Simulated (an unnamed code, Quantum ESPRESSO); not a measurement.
# STM maps of 1T-HgBrI, 1 layer, part 4 of 4

What would a tunnelling microscope show on 1T-HgBrI, 1 layer at either bias?

Quantum ESPRESSO 7.5; plane-wave DFT, PBE, GBRV ultrasoft pseudopotentials; geometry and cross-check by the unnamed code with PAW datasets.

So far. Step 2 (Geometry from the unnamed code): The relaxation lowers the energy by 700 meV an atom. Step 4 (Potential by pp.x): The vacuum slopes by 48 meV/Å, alike on both sides: the field of the images of an uncorrected polar slab, so these levels are no clean work functions.

## 10. The same in the unnamed code

As a check, the same structure is run in the unnamed code.

Level of this step: plane-wave DFT, PBE, unnamed-code PAW (unnamed code).

Input file input.yaml:

```yaml
crystal:
  lattice:
    - [3.575914, 0.0, 0.0]
    - [-1.787957, 3.0968323657, 0.0]
    - [0.0, 0.0, 19.0467907685]
  atoms:
    - { symbol: I, position: [0.6666666667, 0.3333333333, 0.3939684465] }
    - { symbol: Hg, position: [0.0, 0.0, 0.507239885] }
    - { symbol: Br, position: [0.3333333333, 0.6666666667, 0.6072027776] }
kpoints:
  mp_grid: { grid: [24, 24, 1] }
hamiltonian:
  xc: pbe
scf:
  occupations: { method: fermi_dirac, width: 0.05 }
  convergence: { dr2_threshold: 1.0e-08 }
output:
  band_densities:
    - { e_range: [-1.0, 0.0] }
    - { e_range: [0.0, 1.0] }
    - { e_range: [-0.3, 0.0] }
    - { e_range: [0.0, 2.2] }
  write_potential: true
  write_density: true
  volumetric_format: npy
```

Launch:

```console
$ dft run input.yaml --threads 4 --pin off --max-ram 8192MiB --backend cpu --events-out ev --progress --plain --runs-dir out
```

Numbers of over 12 decimals in the logs are rounded to 6 here.

Output:

```text
[...]
Crystal: 3 atoms, lattice volume = 210.924 Å³
Basis set: ecut = 420 eV, 4053 PW (Γ)
Bands: 27, of which v1, the nominal top of the filled ones, is band 22 counted from 1 (21 counted from 0)
Symmetry: 6 space group operations
[...]
k-points: 61 of 576 (time reversal used)
[...]
SCF iter   1: F=—  HF=-24109.376048 eV  |F-HF|=—  |Δ(HF+E_count)|=         —  Δρ=2.01e-3  dr2=3.80e-2  ethr=1.77e-3  ⟨swp⟩=12.6  Hψ=10516  notcnv=0
[...]
SCF iter   8: F=-24109.374995 eV  HF=-24109.374995 eV  |F-HF|=1.70e-9  |Δ(HF+E_count)|=   1.57e-8  Δρ=9.83e-7  dr2=1.77e-9  ethr=2.27e-11  ⟨swp⟩=6.6  Hψ=5604  notcnv=0
SCF 1 converged in 8 iterations: F = -24109.374995 eV  dr2 = 1.77e-9
[...]
WARN: The output density's exchange-correlation potential varies sharply where the density is thin. Do not read a vacuum level from v_tot or v_xc, or from such a field of the output density. On a cell that repeats whose density bears no net charge and no dipole along the vacuum's axis use v_es (v_loc + v_h of the components); under efield.dipole_correction with no amplitude use v_es + v_field, which holds any externa [...]
SCF converged after 8 iterations
Free energy (F): -24109.374995 eV
[...]
Internal energy: -24109.365689 eV  (E = F + TS)
E sigma→0 (E₀):  -24109.370342 eV
Entropy (-TS):   -0.009307 eV (-3.102 meV/atom)
Fermi energy:    0.979676 eV
[...]
--- Band table (eV; the first three rows and the last of 61) ---
  k-point 0: bands = [... 18 lower, -0.4726, -0.4726, 1.1063, 1.1063, 1.3736, 4.9024, 5.3998, 6.1530, ... 1 higher]
  k-point 1: bands = [... 18 lower, -0.5759, -0.4867, 0.9202, 1.0776, 1.4713, 4.9453, 5.4249, 6.2411, ... 1 higher]
  k-point 2: bands = [... 18 lower, -0.8429, -0.5281, 0.5058, 0.9959, 1.6298, 5.0558, 5.4956, 6.4663, ... 1 higher]
  k-point 60: bands = [... 18 lower, -3.0406, -2.9700, -1.6233, -1.0612, 1.2120, 4.5417, 4.9009, 6.8523, ... 1 higher]
--- Band densities, each state counted as filled ---
  window                                       electrons  max residual (eV)  cut levels
  e_range: [-1, 0]                              0.822917             1.9e-5           0
  e_range: [0, 1]                               1.871528             4.7e-4           0
  e_range: [-0.3, 0]                            0.239583             1.9e-5           0
  e_range: [0, 2.2]                             1.996528             4.7e-4           0
```

Run time: 11 s. Hardware: 4 threads of Arm Neoverse V2, shared host; peak memory 0.73 GiB; 41 s of CPU time.

Numbers from this step:

```
free energy                                                                     : -24109.3750 eV
energy at zero smearing                                                         : -24109.3703 eV
smearing term TS                                                                : 0.009307 eV
Fermi energy                                                                    : 0.9797 eV
corrugation, -1 to 0 eV, current set at 2.5 Å                                   : 0.8124 Å
corrugation, -1 to 0 eV, current set at 3.5 Å                                   : 0.5019 Å
decay constant κ of the states from -1 to 0 eV (the density falls as exp(−2κz)) : 1.324 Å⁻¹
apparent barrier height (κ/0.512)², -1 to 0 eV                                  : 6.675 eV
corrugation, 0 to 1 eV, current set at 2.5 Å                                    : 0.6229 Å
corrugation, 0 to 1 eV, current set at 3.5 Å                                    : 0.2651 Å
decay constant κ of the states from 0 to 1 eV (the density falls as exp(−2κz))  : 1.071 Å⁻¹
apparent barrier height (κ/0.512)², 0 to 1 eV                                   : 4.369 eV
corrugation, -0.3 to 0 eV, current set at 2.5 Å                                 : 1.045 Å
corrugation, -0.3 to 0 eV, current set at 3.5 Å                                 : 0.7636 Å
```

Tip height over the top atom over a1 and a2. Window -1 to 0 eV about the Fermi level; constant current, set by the mean density at 2.5 Å.

Values in Å, 12 rows by 16 columns, each cell a mean:
```
1.99 2.11 2.27 2.38 2.49 2.55 2.60 2.61 2.61 2.59 2.53 2.46 2.34 2.22 2.06 1.96
2.19 2.30 2.42 2.50 2.58 2.62 2.65 2.65 2.63 2.60 2.53 2.46 2.34 2.23 2.12 2.10
2.37 2.45 2.54 2.59 2.64 2.67 2.68 2.67 2.64 2.60 2.53 2.46 2.36 2.29 2.25 2.28
2.49 2.55 2.61 2.65 2.68 2.69 2.69 2.67 2.64 2.60 2.53 2.47 2.39 2.36 2.37 2.41
2.56 2.60 2.65 2.67 2.68 2.69 2.67 2.66 2.62 2.58 2.52 2.48 2.44 2.43 2.46 2.50
2.59 2.62 2.64 2.65 2.66 2.66 2.64 2.62 2.59 2.55 2.51 2.48 2.47 2.48 2.52 2.55
2.58 2.59 2.60 2.61 2.61 2.60 2.59 2.57 2.55 2.52 2.50 2.49 2.49 2.51 2.53 2.55
2.52 2.52 2.52 2.52 2.52 2.52 2.52 2.51 2.50 2.50 2.49 2.49 2.50 2.50 2.51 2.51
2.41 2.41 2.40 2.41 2.42 2.43 2.45 2.47 2.48 2.49 2.49 2.49 2.48 2.47 2.45 2.43
2.26 2.24 2.24 2.27 2.32 2.37 2.42 2.46 2.49 2.51 2.50 2.48 2.45 2.41 2.35 2.30
2.05 2.05 2.11 2.19 2.30 2.38 2.46 2.50 2.53 2.53 2.51 2.48 2.41 2.33 2.22 2.13
1.90 1.97 2.12 2.25 2.38 2.46 2.53 2.56 2.57 2.56 2.52 2.47 2.37 2.26 2.10 1.97
```
Columns: a1 from 0 to 0.958; rows upwards: a2 from 0 to 0.958.

Tip height over the top atom over a1 and a2. Window -1 to 0 eV about the Fermi level; constant current, set by the mean density at 3.5 Å.

Ten even steps from '0' (3.12 Å) to '9' (3.62 Å):
```
001345678889988876543100
113456778899988776543110
234567788999988776543211
345677889999988776543323
456778899999988776544334
567788999999988776554445
677889999999988776655556
788899999999988877666667
888999999999988877777777
889999999999988877777778
899999999999988888778888
899999999999888888888888
888888888888888888888888
888888888888888888888888
887777778888888888888888
777777777778888888888877
666666667778888888888777
555555566777888888877766
444444556777888888777655
333334456778888888776544
211233456778888887765433
101123456778888877654321
000134567788888877654310
001234567888888876543210
```
Columns: a1 from 0 to 0.958; rows upwards: a2 from 0 to 0.958.

## 11. Self-consistent run, with K_POINTS = [6, 6, 1]

How much does a setting matter? One run is repeated with a change.

Level of this step: plane-wave DFT, PBE, GBRV ultrasoft pseudopotentials (Quantum ESPRESSO 7.5).

Input file scf.w0.in:

```
&control
  prefix = 'scf.w0'
  outdir = './out'
  pseudo_dir = './pseudo'
  calculation = 'scf'
  tprnfor = .true.
/
&system
  ibrav = 0
  nat = 3
  ntyp = 3
  ecutwfc = 40
  ecutrho = 200
  occupations = 'smearing'
  smearing = 'gaussian'
  degauss = 0.01
/
&electrons
  conv_thr = 1e-07
  mixing_beta = 0.4
  electron_maxstep = 120
  mixing_mode = 'local-TF'
/
ATOMIC_SPECIES
  I   126.9045  i_pbe_v1.uspp.F.UPF
  Hg  200.5920  hg_pbe_v1.uspp.F.UPF
  Br  79.9040  br_pbe_v1.4.uspp.F.UPF
CELL_PARAMETERS angstrom
  3.57591399997204 0.00000000000000 0.00000000000000
  -1.78795699998602 3.09683236572421 0.00000000000000
  0.00000000000000 0.00000000000000 19.04679076850000
ATOMIC_POSITIONS crystal
  I   0.666666666667 0.333333333333 0.393968446470
  Hg  -0.000000000000 -0.000000000000 0.507239884974
  Br  0.333333333333 0.666666666667 0.607202777556
K_POINTS automatic
  6 6 1 0 0 0
```

Launch:

```console
$ OMP_NUM_THREADS=1 mpirun -n 4 pw.x -nk 2 -in scf.w0.in > scf.w0.out
```

Output:

```text
[banner, memory and clock lines left out]
Program PWSCF v.7.5 starts
[citation notice left out]

[...]
Message from routine setup:
[...]
bravais-lattice index     =            0
     lattice parameter (alat)  =       6.7575  a.u.
     unit-cell volume          =    1423.3876 (a.u.)^3
     number of atoms/cell      =            3
     number of atomic types    =            3
     number of electrons       =        26.00
     number of Kohn-Sham states=           17
     kinetic-energy cutoff     =      40.0000  Ry
     charge density cutoff     =     200.0000  Ry
     scf convergence threshold =      1.0E-07
     mixing beta               =       0.4000
     number of iterations used =            8  local-TF  mixing
     Exchange-correlation=  SLA  PW   PBX  PBC
                           (   1   4   3   4   0   0   0)

[...]
PseudoPot. # 1 for I  read from file:
     ./pseudo/i_pbe_v1.uspp.F.UPF
     Pseudo is Ultrasoft + core correction, Zval =  7.0
     Generated by new atomic code, or converted to UPF format
     Using radial grid of  893 points,  6 beta functions with:
                l(1) =   0
                l(2) =   0
                l(3) =   1
                l(4) =   1
                l(5) =   2
                l(6) =   2
     Q(r) pseudized with  8 coefficients,  rinner =    1.500   1.500   1.500
                                                       1.500   1.500

     PseudoPot. # 2 for Hg read from file:
     ./pseudo/hg_pbe_v1.uspp.F.UPF
     Pseudo is Ultrasoft + core correction, Zval = 12.0
     Generated by new atomic code, or converted to UPF format
     Using radial grid of  985 points,  6 beta functions with:
                l(1) =   0
                l(2) =   0
                l(3) =   1
                l(4) =   1
                l(5) =   2
                l(6) =   2
     Q(r) pseudized with  8 coefficients,  rinner =    2.000   2.000   2.000
                                                       2.000   2.000

     PseudoPot. # 3 for Br read from file:
     ./pseudo/br_pbe_v1.4.uspp.F.UPF
     Pseudo is Ultrasoft + core correction, Zval =  7.0
     Generated by new atomic code, or converted to UPF format
     Using radial grid of  879 points,  6 beta functions with:
                l(1) =   0
                l(2) =   0
                l(3) =   1
                l(4) =   1
                l(5) =   2
                l(6) =   2
     Q(r) pseudized with  8 coefficients,  rinner =    1.100   1.100   1.100
                                                       1.100   1.100

     atomic species   valence    mass     pseudopotential
     I                 7.00   126.90450     I ( 1.00)
     Hg               12.00   200.59200     Hg( 1.00)
     Br                7.00    79.90400     Br( 1.00)

      6 Sym. Ops. (no inversion) found

[...]
number of k points=     7  Gaussian smearing, width (Ry)=  0.0100
[...]
Dense  grid:    68035 G-vectors     FFT dimensions: (  32,  32, 180)

     Smooth grid:    48667 G-vectors     FFT dimensions: (  27,  27, 150)

     Check: negative core charge=   -0.000002

     Initial potential from superposition of free atoms

     starting charge      25.9998, renormalised to      26.0000

     negative rho (up, down):  1.206E-04 0.000E+00
     Starting wfcs are   17 randomized atomic wfcs

     Self-consistent Calculation

     iteration #  1     ecut=    40.00 Ry     beta= 0.40
     Davidson diagonalization with overlap
     ethr =  1.00E-02,  avg # of iterations =  6.0

     Threshold (ethr) on eigenvalues was too large:
     Diagonalizing with lowered threshold

     Davidson diagonalization with overlap
     ethr =  6.36E-04,  avg # of iterations =  1.7

     negative rho (up, down):  1.064E-04 0.000E+00

     total energy              =    -220.27992394 Ry
     estimated scf accuracy    <       0.16620549 Ry

     iteration #  2     ecut=    40.00 Ry     beta= 0.40
[...]
negative rho (up, down):  8.894E-04 0.000E+00

[...]
total energy              =    -220.24680315 Ry
     estimated scf accuracy    <       0.08708828 Ry

     iteration #  3     ecut=    40.00 Ry     beta= 0.40
[...]
negative rho (up, down):  1.225E-03 0.000E+00

[...]
total energy              =    -220.26208738 Ry
     estimated scf accuracy    <       0.00598999 Ry

     iteration #  4     ecut=    40.00 Ry     beta= 0.40
[...]
negative rho (up, down):  2.583E-03 0.000E+00

[...]
total energy              =    -220.26147763 Ry
     estimated scf accuracy    <       0.00364289 Ry

     iteration #  5     ecut=    40.00 Ry     beta= 0.40
[...]
negative rho (up, down):  2.724E-03 0.000E+00

[...]
total energy              =    -220.26153933 Ry
     estimated scf accuracy    <       0.00071656 Ry

     iteration #  6     ecut=    40.00 Ry     beta= 0.40
[...]
negative rho (up, down):  2.221E-03 0.000E+00

[...]
total energy              =    -220.26157678 Ry
     estimated scf accuracy    <       0.00054607 Ry

[...]
iteration # 11     ecut=    40.00 Ry     beta= 0.40
[...]
negative rho (up, down):  6.474E-05 0.000E+00

[...]
total energy              =    -220.26162209 Ry
     estimated scf accuracy    <       0.00000242 Ry

     iteration # 12     ecut=    40.00 Ry     beta= 0.40
[...]
negative rho (up, down):  5.915E-05 0.000E+00

[...]
total energy              =    -220.26162241 Ry
     estimated scf accuracy    <       0.00000038 Ry

     iteration # 13     ecut=    40.00 Ry     beta= 0.40
[...]
negative rho (up, down):  6.722E-05 0.000E+00

[...]
total energy              =    -220.26162251 Ry
     estimated scf accuracy    <       0.00000014 Ry

     iteration # 14     ecut=    40.00 Ry     beta= 0.40
[...]
negative rho (up, down):  6.527E-05 0.000E+00

[...]
End of self-consistent calculation

          k = 0.0000 0.0000 0.0000 (  6061 PWs)   bands (ev):

   -15.6854 -13.9643  -7.7758  -7.3089  -7.3089  -6.9241  -6.9241  -6.2245
    -3.7514  -1.2247  -1.2247   0.2620   0.2620   0.5680   3.9997   4.3686
     5.2999

          k = 0.0000 0.1925 0.0000 (  6058 PWs)   bands (ev):

   -15.5305 -13.7060  -7.5609  -7.3427  -7.2004  -7.0386  -6.9381  -6.1496
    -3.4060  -2.3280  -1.4611  -1.4337  -0.1175   1.0808   4.4192   4.7971
     5.5160

[...]
the Fermi energy is     0.1150 ev

!    total energy              =    -220.26162249 Ry
     estimated scf accuracy    <       0.00000004 Ry
     smearing contrib. (-TS)   =      -0.00059462 Ry
     internal energy E=F+TS    =    -220.26102787 Ry

     The total energy is F=E-TS. E is the sum of the following terms:
     one-electron contribution =    -663.91383946 Ry
     hartree contribution      =     343.30946560 Ry
     xc contribution           =    -113.72715523 Ry
     ewald contribution        =     214.07050122 Ry

     convergence has been achieved in  14 iterations

     negative rho (up, down):  6.527E-05 0.000E+00

     Forces acting on atoms (cartesian axes, Ry/au):

     atom    1 type  1   force =     0.00000000   -0.00000000   -0.00449147
     atom    2 type  2   force =     0.00000000    0.00000000    0.00217201
     atom    3 type  3   force =     0.00000000    0.00000000    0.00231946

     Total force =     0.005502     Total SCF correction =     0.000262

[...]
```

The changed values were drawn from a wide range, not chosen for quality; the comparison shows what they did here together.

Beside the run it was changed from:

```csv
quantity,this run,unchanged run,difference
free energy (eV),-2996.812,-2996.808,-0.0036
SCF iterations,14,13,
```

The free energy moves by -1.2 meV an atom.

## 12. Outcome

```json
{"corrugation, -1 to 0 eV, current set at 2.5 Å": "0.87 Å", "corrugation, 0 to 1 eV, current set at 2.5 Å": "0.62 Å", "corrugation, 0 to 1 eV, current set at 3.5 Å": "0.27 Å", "corrugation, -0.3 to 0 eV, current set at 2.5 Å": "1.06 Å", "corrugation, -0.3 to 0 eV, current set at 3.5 Å": "0.76 Å", "corrugation, 0 to 2.2 eV, current set at 2.5 Å": "0.65 Å", "corrugation, 0 to 2.2 eV, current set at 3.5 Å": "0.28 Å"}
```

In words: The largest range of heights, 1.06 Å, belongs to the window -0.3 to 0 eV. For filled states (-1 to 0 eV) the brightest point lies 0.1 Å, in the plane, from a top Br atom, and the map's contrast (largest over least) is 6.4. For empty states (0 to 1 eV) the brightest point lies 0.1 Å, in the plane, from a top Br atom, and the map's contrast (largest over least) is 3.6. Corrugations from the two codes differ by at most 0.05 Å. The images are Tersoff-Hamann maps for an s-wave tip at heights below those of a real microscope, with no tip-induced band bending. Spin-orbit coupling is left out; depending on the atoms that carry the levels of interest, it can split and shift them by tenths of an eV to an eV or more.

[Logs are printed without paths, hosts, clocks, repeated set-up lines and the standing remarks that a program may print on its own settings, such as how far it seeks lower states.]

[Hosts, paths, dates, database ids (printed as entryN), source tags and the programs' standing remarks are cut or masked in the printed files.]

[Maps of the electrostatic potential energy from the unnamed code leave out the sawtooth potential of an applied field or a dipole correction, so their vacuum need not be flat; planar profiles and work functions include it.]
